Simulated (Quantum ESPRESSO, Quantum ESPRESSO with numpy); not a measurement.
# ZnH2 (invented, CdI2 type): band edges, effective masses and transport, part 6 of 6

Aim: where do the bands of ZnH2 (invented, CdI2 type) have their extrema, how heavy are electrons and holes, and what Seebeck coefficient follows?

Quantum ESPRESSO 7.5; DFT PBEsol, scalar-relativistic, plane waves, GBRV ultrasoft pseudopotentials.

So far. Step 6 (Bands along a path): On this path the gap is indirect, 1.74 eV, with the valence top between K and Γ and the conduction bottom at K. The least direct gap is 2.92 eV. Step 9 (Curvature at the band edges): The refined gap is 1.686 eV, 39 meV under the value on the ground-state mesh, which misses an extremum.

### 10. Transport from the interpolated bands

Boltzmann transport with one relaxation time: doping only moves the chemical potential, and τ drops out of the Seebeck and Hall coefficients.

This step: DFT PBEsol, scalar-relativistic, plane waves, GBRV ultrasoft pseudopotentials (Quantum ESPRESSO with numpy post-processing).

Numbers from this step:

| Quantity | Value |
| --- | --- |
| hole density-of-states mass at 300 K | 2.05 m_e, all valleys |
| electron density-of-states mass at 300 K | 0.677 m_e, all valleys; rough where light |
| gap used | 1.686 eV |

Rigid bands, constant relaxation time; rows that the mesh does not resolve are left out; y agrees with x. Transport, by row, the first 40 of 45 rows:

| T (K) | doping (cm^-3, + holes) | mu - E_VBM (eV) | S x (uV/K) | S z (uV/K) | sigma/tau x (1/(Ω m s)) | sigma/tau z (1/(Ω m s)) | kappa_e/tau x (W/(m K s)) | kappa_e/tau z (W/(m K s)) | S² sigma/tau x (W/(m K² s)) | S² sigma/tau z (W/(m K² s)) | R_H, B along z (cm³/C) | Lorenz number (1e-8 V²/K²) | conductivity mass (m_e) | minority/majority carriers | mean S with tau ~ 1/DOS (uV/K) |
| --- | --- | --- | --- | --- | --- | --- | --- | --- | --- | --- | --- | --- | --- | --- | --- |
| 300 | -1.00e21 | 2.182 | -27.8 | -22 | 1.08e20 | 1.38e19 | 8.03e14 | 1.06e14 | 8.29e10 | 6.69e9 | -0.00607 | 2.49 | 0.369 | 1.60e-38 | -3.4 |
| 300 | -1.00e19 | 1.684 | -247.1 | -246.1 | 1.28e18 | 1.80e17 | 7.33e12 | 1.02e12 | 7.83e10 | 1.09e10 | -0.622 | 1.91 | 0.308 | 3.80e-28 | -207.3 |
| 300 | -3.00e18 | 1.648 | -347 | -346.4 | 3.85e17 | 5.40e16 | 2.16e12 | 2.99e11 | 4.63e10 | 6.48e9 | -2.08 | 1.87 | 0.308 | 5.10e-27 | -307 |
| 300 | -1.00e18 | 1.618 | -440.6 | -440.1 | 1.28e17 | 1.80e16 | 7.14e11 | 9.88e10 | 2.49e10 | 3.48e9 | -6.23 | 1.85 | 0.308 | 4.80e-26 | -400.6 |
| 300 | -1.00e17 | 1.558 | -638.5 | -638 | 1.28e16 | 1.80e15 | 7.12e10 | 9.85e9 | 5.23e9 | 7.32e8 | -62.3 | 1.85 | 0.308 | 4.90e-24 | -598.6 |
| 300 | 1.00e17 | 0.1706 | 787.4 | 785.7 | 6.54e15 | 2.80e15 | 3.69e10 | 1.58e10 | 4.06e9 | 1.73e9 | 50.4 | 1.88 | 0.532 | 4.90e-24 | 738.1 |
| 300 | 1.00e18 | 0.111 | 589.1 | 587.4 | 6.54e16 | 2.80e16 | 3.69e11 | 1.58e11 | 2.27e10 | 9.66e9 | 5.04 | 1.88 | 0.532 | 4.90e-26 | 539.8 |
| 300 | 3.00e18 | 0.0823 | 494.6 | 493 | 1.96e17 | 8.40e16 | 1.11e12 | 4.73e11 | 4.80e10 | 2.04e10 | 1.68 | 1.88 | 0.532 | 5.40e-27 | 445.5 |
| 300 | 1.00e19 | 0.0504 | 391.6 | 390 | 6.54e17 | 2.80e17 | 3.71e12 | 1.58e12 | 1.00e11 | 4.25e10 | 0.504 | 1.89 | 0.532 | 4.70e-28 | 342.9 |
| 300 | 3.00e19 | 0.0195 | 299 | 297.4 | 1.96e18 | 8.38e17 | 1.13e13 | 4.80e12 | 1.76e11 | 7.42e10 | 0.168 | 1.91 | 0.532 | 4.80e-29 | 251.6 |
| 300 | 1.00e20 | -0.0198 | 202.1 | 200.9 | 6.54e18 | 2.78e18 | 3.88e13 | 1.65e13 | 2.67e11 | 1.12e11 | 0.0499 | 1.97 | 0.533 | 3.10e-30 | 158.5 |
| 300 | 3.00e20 | -0.0701 | 125 | 124.4 | 1.95e19 | 8.25e18 | 1.24e14 | 5.24e13 | 3.05e11 | 1.28e11 | 0.0163 | 2.11 | 0.537 | 1.50e-31 | 87.7 |
| 300 | 1.00e21 | -0.165 | 66.4 | 66.3 | 6.30e19 | 2.65e19 | 4.38e14 | 1.85e14 | 2.77e11 | 1.16e11 | 0.00445 | 2.32 | 0.554 | 1.10e-33 | 35.7 |
| 600 | -1.00e21 | 2.169 | -53.2 | -58.2 | 1.07e20 | 1.42e19 | 1.69e15 | 2.45e14 | 3.04e11 | 4.80e10 | -0.00599 | 2.64 | 0.369 | 1.30e-19 | -3.3 |
| 600 | -3.00e20 | 1.911 | -87.4 | -85.2 | 3.56e19 | 4.85e18 | 4.74e14 | 6.42e13 | 2.72e11 | 3.52e10 | -0.0205 | 2.22 | 0.334 | 6.50e-17 | -53.2 |
| 600 | -1.00e20 | 1.777 | -152.5 | -150.9 | 1.23e19 | 1.70e18 | 1.49e14 | 2.04e13 | 2.87e11 | 3.87e10 | -0.0617 | 2.02 | 0.321 | 2.60e-15 | -113 |
| 600 | -3.00e19 | 1.685 | -243.5 | -241.9 | 3.75e18 | 5.20e17 | 4.29e13 | 5.87e12 | 2.22e11 | 3.04e10 | -0.206 | 1.9 | 0.316 | 5.10e-14 | -199.2 |
| 600 | -1.00e19 | 1.619 | -334.2 | -332.6 | 1.26e18 | 1.74e17 | 1.41e13 | 1.93e12 | 1.40e11 | 1.93e10 | -0.619 | 1.87 | 0.315 | 5.50e-13 | -288.4 |
| 600 | -3.00e18 | 1.554 | -436.5 | -434.9 | 3.77e17 | 5.24e16 | 4.19e12 | 5.74e11 | 7.18e10 | 9.91e9 | -2.06 | 1.85 | 0.315 | 6.50e-12 | -390.2 |
| 600 | -1.00e18 | 1.496 | -530.8 | -529.2 | 1.26e17 | 1.75e16 | 1.39e12 | 1.91e11 | 3.54e10 | 4.89e9 | -6.19 | 1.85 | 0.315 | 5.90e-11 | -484.3 |
| 600 | -1.00e17 | 1.377 | -729 | -727.4 | 1.26e16 | 1.75e15 | 1.39e11 | 1.91e10 | 6.68e9 | 9.25e8 | -61.9 | 1.84 | 0.314 | 6.00e-9 | -682.5 |
| 600 | 1.00e17 | 0.3976 | 883.2 | 882.3 | 6.41e15 | 2.72e15 | 7.57e10 | 3.20e10 | 5.00e9 | 2.11e9 | 47.2 | 1.97 | 0.544 | 6.00e-9 | 826.5 |
| 600 | 1.00e18 | 0.2785 | 684.8 | 683.9 | 6.41e16 | 2.72e16 | 7.57e11 | 3.20e11 | 3.01e10 | 1.27e10 | 4.72 | 1.97 | 0.544 | 6.00e-11 | 628.1 |
| 600 | 3.00e18 | 0.2215 | 590.2 | 589.3 | 1.92e17 | 8.14e16 | 2.27e12 | 9.59e11 | 6.70e10 | 2.83e10 | 1.57 | 1.97 | 0.544 | 6.60e-12 | 533.5 |
| 600 | 1.00e19 | 0.1587 | 486.8 | 485.9 | 6.41e17 | 2.71e17 | 7.58e12 | 3.20e12 | 1.52e11 | 6.41e10 | 0.472 | 1.97 | 0.544 | 5.90e-13 | 430.2 |
| 600 | 3.00e19 | 0.1003 | 393 | 392.1 | 1.92e18 | 8.13e17 | 2.28e13 | 9.64e12 | 2.97e11 | 1.25e11 | 0.157 | 1.98 | 0.545 | 6.40e-14 | 336.6 |
| 600 | 1.00e20 | 0.0326 | 292.1 | 291.3 | 6.39e18 | 2.70e18 | 7.69e13 | 3.24e13 | 5.45e11 | 2.29e11 | 0.0467 | 2.01 | 0.546 | 5.20e-15 | 236.6 |
| 600 | 3.00e20 | -0.0392 | 205.4 | 204.8 | 1.90e19 | 8.03e18 | 2.37e14 | 9.97e13 | 8.03e11 | 3.37e11 | 0.0152 | 2.07 | 0.55 | 4.30e-16 | 151.5 |
| 600 | 1.00e21 | -0.1481 | 126 | 125.6 | 6.17e19 | 2.60e19 | 8.28e14 | 3.46e14 | 9.81e11 | 4.10e11 | 0.00419 | 2.23 | 0.566 | 1.60e-17 | 74.4 |
| 900 | -1.00e21 | 2.147 | -84.2 | -97.1 | 1.06e20 | 1.46e19 | 2.55e15 | 4.02e14 | 7.55e11 | 1.38e11 | -0.00586 | 2.69 | 0.371 | 4.10e-13 | -12.9 |
| 900 | -3.00e20 | 1.892 | -126.9 | -126.8 | 3.49e19 | 4.74e18 | 7.11e14 | 1.02e14 | 5.62e11 | 7.62e10 | -0.0204 | 2.27 | 0.34 | 3.60e-11 | -78 |
| 900 | -1.00e20 | 1.744 | -200.7 | -199.4 | 1.20e19 | 1.65e18 | 2.22e14 | 3.12e13 | 4.85e11 | 6.56e10 | -0.0616 | 2.05 | 0.329 | 7.40e-10 | -151.3 |
| 900 | -3.00e19 | 1.626 | -296.3 | -294.9 | 3.66e18 | 5.03e17 | 6.46e13 | 9.03e12 | 3.21e11 | 4.38e10 | -0.206 | 1.97 | 0.325 | 1.10e-8 | -245.4 |
| 900 | -1.00e19 | 1.534 | -388.6 | -387.1 | 1.22e18 | 1.69e17 | 2.13e13 | 2.98e12 | 1.85e11 | 2.53e10 | -0.618 | 1.94 | 0.323 | 1.10e-7 | -337.1 |
| 900 | -3.00e18 | 1.438 | -491.5 | -490 | 3.67e17 | 5.06e16 | 6.37e12 | 8.89e11 | 8.87e10 | 1.22e10 | -2.06 | 1.93 | 0.323 | 1.30e-6 | -439.8 |
| 900 | -1.00e18 | 1.352 | -586 | -584.4 | 1.22e17 | 1.69e16 | 2.12e12 | 2.97e11 | 4.21e10 | 5.77e9 | -6.18 | 1.93 | 0.323 | 1.10e-5 | -534.2 |
| 900 | -1.00e17 | 1.173 | -782.8 | -778.5 | 1.23e16 | 1.69e15 | 2.47e11 | 4.41e10 | 7.52e9 | 1.03e9 | -61.6 | 2.28 | 0.323 | 0.0012 | -732.1 |
| 900 | 1.00e17 | 0.6485 | 940.4 | 942.1 | 6.24e15 | 2.62e15 | 1.83e11 | 5.63e10 | 5.51e9 | 2.33e9 | 42.7 | 3.11 | 0.561 | 0.0012 | 852.1 |
| 900 | 1.00e18 | 0.47 | 747.3 | 745.5 | 6.21e16 | 2.62e16 | 1.15e12 | 4.69e11 | 3.47e10 | 1.45e10 | 4.33 | 2.05 | 0.562 | 1.20e-5 | 680.2 |
| 900 | 3.00e18 | 0.3846 | 652.7 | 650.9 | 1.86e17 | 7.85e16 | 3.45e12 | 1.41e12 | 7.94e10 | 3.33e10 | 1.44 | 2.04 | 0.562 | 1.30e-6 | 585.9 |

Mean of the diagonal. Table of Seebeck coefficient by p-type doping:

| p-type doping (cm^-3) | 300 K (μV/K) | 600 K (μV/K) | 900 K (μV/K) |
| --- | --- | --- | --- |
| 1.0e17 | 787 | 883 | 941 |
| 1.0e18 | 588 | 684 | 747 |
| 3.0e18 | 494 | 590 | 652 |
| 1.0e19 | 391 | 486 | 549 |
| 3.0e19 | 298 | 393 | 454 |
| 1.0e20 | 202 | 292 | 352 |
| 3.0e20 | 125 | 205 | 263 |
| 1.0e21 | 66.3 | 126 | 175 |

The density of states has structure finer than the step of the table below, so its rows give means over 0.1 eV, whole bins alone (the curve runs from -1.5 to 3.18 eV). Peaks (eV: height): -0.92: 1.60, 2.84: 0.93.

The density of states by energy, zero at the valence-band maximum; means over each step:

energy (eV), density of states (states/eV/cell) and a bar:
```
     -1.4       0.54 ###########
     -1.3       0.74 ##############
     -1.2       0.96 ###################
     -1.1       1.36 ###########################
     -1.0       1.53 ##############################
     -0.9       1.48 #############################
     -0.8       1.31 ##########################
     -0.7       1.19 #######################
     -0.6       1.08 #####################
     -0.5       0.86 #################
     -0.4       0.68 #############
     -0.3       0.46 #########
     -0.2       0.31 ######
     -0.1       0.18 ####
      0.0       0.04 #
      0.1       0.00 
      0.2       0.00 
      0.3       0.00 
      0.4       0.00 
      0.5       0.00 
      0.6       0.00 
      0.7       0.00 
      0.8       0.00 
      0.9       0.00 
      1.0       0.00 
      1.1       0.00 
      1.2       0.00 
      1.3       0.00 
      1.4       0.00 
      1.5       0.00 
      1.6       0.00 
      1.7       0.01 
      1.8       0.04 #
      1.9       0.05 #
      2.0       0.07 #
      2.1       0.08 ##
      2.2       0.10 ##
      2.3       0.19 ####
      2.4       0.29 ######
      2.5       0.40 ########
      2.6       0.48 #########
      2.7       0.60 ############
      2.8       0.83 ################
      2.9       0.78 ###############
      3.0       0.69 ##############
      3.1       0.68 #############
```

Settings: bands on 18×18×10 points, 1863 star functions (5 a point), sums on 96×96×55; no shift of the gap.

The thermal density-of-states mass of electrons, 0.68 mₑ, agrees with 0.66 mₑ from the curvature and the valley count.

### 11. What came out

```json
{
 "gap": "1.686 eV, indirect",
 "valence-band maximum": "Γ–K at 0.70",
 "conduction-band minimum": "K",
 "electron masses (mₑ)": "0.214, 0.214, 1.54",
 "electron valleys": "2",
 "hole masses (mₑ)": "0.32, 0.569, 1.14",
 "hole valleys": "6",
 "Seebeck coefficient at 300 K, n-type 1e19 cm⁻³ (x, y, z)": "-247, -247, -246 µV/K",
 "Seebeck coefficient at 300 K, p-type 1e19 cm⁻³ (x, y, z)": "392, 392, 390 µV/K"
}
```

What this shows: ZnH2 (invented, CdI2 type) has an indirect gap of 1.69 eV at this level, from Γ–K at 0.70 to K, with conductivity masses of 0.30 mₑ (from the curvature) for electrons and 0.52 mₑ for holes. The conduction valley is strongly anisotropic: its heaviest mass is 7.2 times its lightest. Between 1e17 and 1e18 cm⁻³ the Seebeck coefficient of holes falls by 198 µV/K, the (k/e) ln 10 = 198 µV/K a decade of a non-degenerate gas. Semilocal functionals usually give gaps that are too small, and light masses that are too light along with them. The structure was built on a prototype and is not known to exist; its stability against other structures was not tested.

Measured cost of this study's runs, whether or not they are used above (Quantum ESPRESSO's pw.x, PBEsol, ZnH2, 3 atoms, cutoff 45 Ry), all on 4 MPI ranks of Intel Xeon Platinum 8375C at 2.90GHz (Ice Lake), shared host:

| run | k-mesh | dense mesh | runs | wall time |
| --- | --- | --- | --- | --- |
| SCF | 6×6×4 | – | 1 | 3.2 s |
| cell relaxation | 9×9×6 | – | 1 | 89 s |
| SCF | 9×9×6 | – | 1 | 5.7 s |
| states at fixed density | 18×18×10 | 18×18×10 | 1 | 11 s |
| bands at fixed density | – | – | 4 | 2.5 to 5.5 s each |

Each time is that of one step. Some steps read the files of earlier runs, which need not all be listed here.

[Launcher and loader lines and one remark on files are left out of these logs.]

[Logs are printed without paths, hosts, clocks, repeated set-up lines and the standing remarks that a program may print on its own settings, such as how far it seeks lower states.]

[Hosts, paths, dates, database ids (printed as entryN), source tags and the programs' standing remarks are cut or masked in the printed files.]
